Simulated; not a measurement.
# ZrSe2 monolayer (2H): optical mode 3 A1' against strain, fitted and tested on a withheld row

System: ZrSe2 monolayer (2H), 1 Zr and 2 Se in the cell. From the study “ZrSe2 monolayer (2H): modes against biaxial strain in the plane of the sheet”.

Method: DFT LDA, scalar-relativistic, plane waves, PAW; PAW set soft_1. Settings shared by all rows: cutoff 420 eV, 9×9×1 k-mesh. These are harmonic frequencies at zero temperature: anharmonic shifts, linewidths and thermal expansion are left out. The starting cell was built on a prototype and not taken from a measurement. The PAW files were made for PBE; the program adapts parts of them to the functional of the run, but their partial waves stay those of PBE, an approximation that was not tested in this session. Only the zone centre was solved, so an instability at another wavevector cannot show here. In a sheet the LO-TO splitting vanishes at the zone centre, so no such term is missing here.

Optical modes are counted from below at rest and tracked from member to member by their patterns, and modes that stay within 0.3 cm⁻¹ of each other stand once; labels, where given, are those at rest; imaginary frequencies occur in the series; the cell is clamped and the atoms are relaxed.

Results; the value marked ? is withheld:

| strain (%) | optical mode 3 A1' (cm⁻¹) |
| --- | --- |
| -3 | 221.23 |
| -2 | 219.91 |
| -1 | 218.58 |
| 0 | 217.26 |
| 1 | 215.97 |
| 2 | 214.73 |
| 3 | ? |
| 4 | 212.39 |
| 5 | 211.30 |

Q: What optical mode 3 A1' should the row at strain = 3 % hold? Fit a suitable law to the other rows.

**Law.** A mode that keeps its pattern shifts smoothly with strain, linearly at first; a cubic holds the slope and its change. In symbols, ω = c0 + c1 x + c2 x² + c3 x³, x in %, with optical mode 3 A1' in cm⁻¹.

**Fit.** Least squares on 8 rows gives c0 = 217.264, c1 = -1.3006, c2 = 0.012972 and c3 = 0.0017583.

| strain (%) | computed | fit | computed − fit |
| --- | --- | --- | --- |
| -3 | 221.23 | 221.235 | -0.005 |
| -2 | 219.91 | 219.903 | 0.007 |
| -1 | 218.58 | 218.576 | 0.004 |
| 0 | 217.26 | 217.264 | -0.004 |
| 1 | 215.97 | 215.978 | -0.008 |
| 2 | 214.73 | 214.729 | 0.001 |
| 4 | 212.39 | 212.382 | 0.008 |
| 5 | 211.30 | 211.305 | -0.005 |

At zero strain the mode shifts by -1.3 cm⁻¹, or -0.599 %, for each percent of strain.

**Prediction.** At strain = 3 % the law predicts 213.526 cm⁻¹. The computed value is 213.54 cm⁻¹, 0.014 above the prediction (under 0.1 % of it). The row lies between fitted rows, so this is an interpolation. The miss is 2.3 times the rms residual of the fit, 0.006.

Wall times in the study that this comes from, which may hold more runs than are used here (LDA, ZrSe2, 3 atoms, k-mesh 9×9×1, cutoff 420 eV), all on 4 threads of Arm Neoverse V1, shared host:

| run | runs | wall time |
| --- | --- | --- |
| cell relaxation | 2 | 18 to 24 s each |
| DFPT phonons | 9 | 45 to 65 s each |
| relaxation of atoms | 8 | 12 to 15 s each |

[Hosts, paths, dates, database ids (printed as entryN), source tags and the programs' standing remarks are cut or masked in the printed files.]
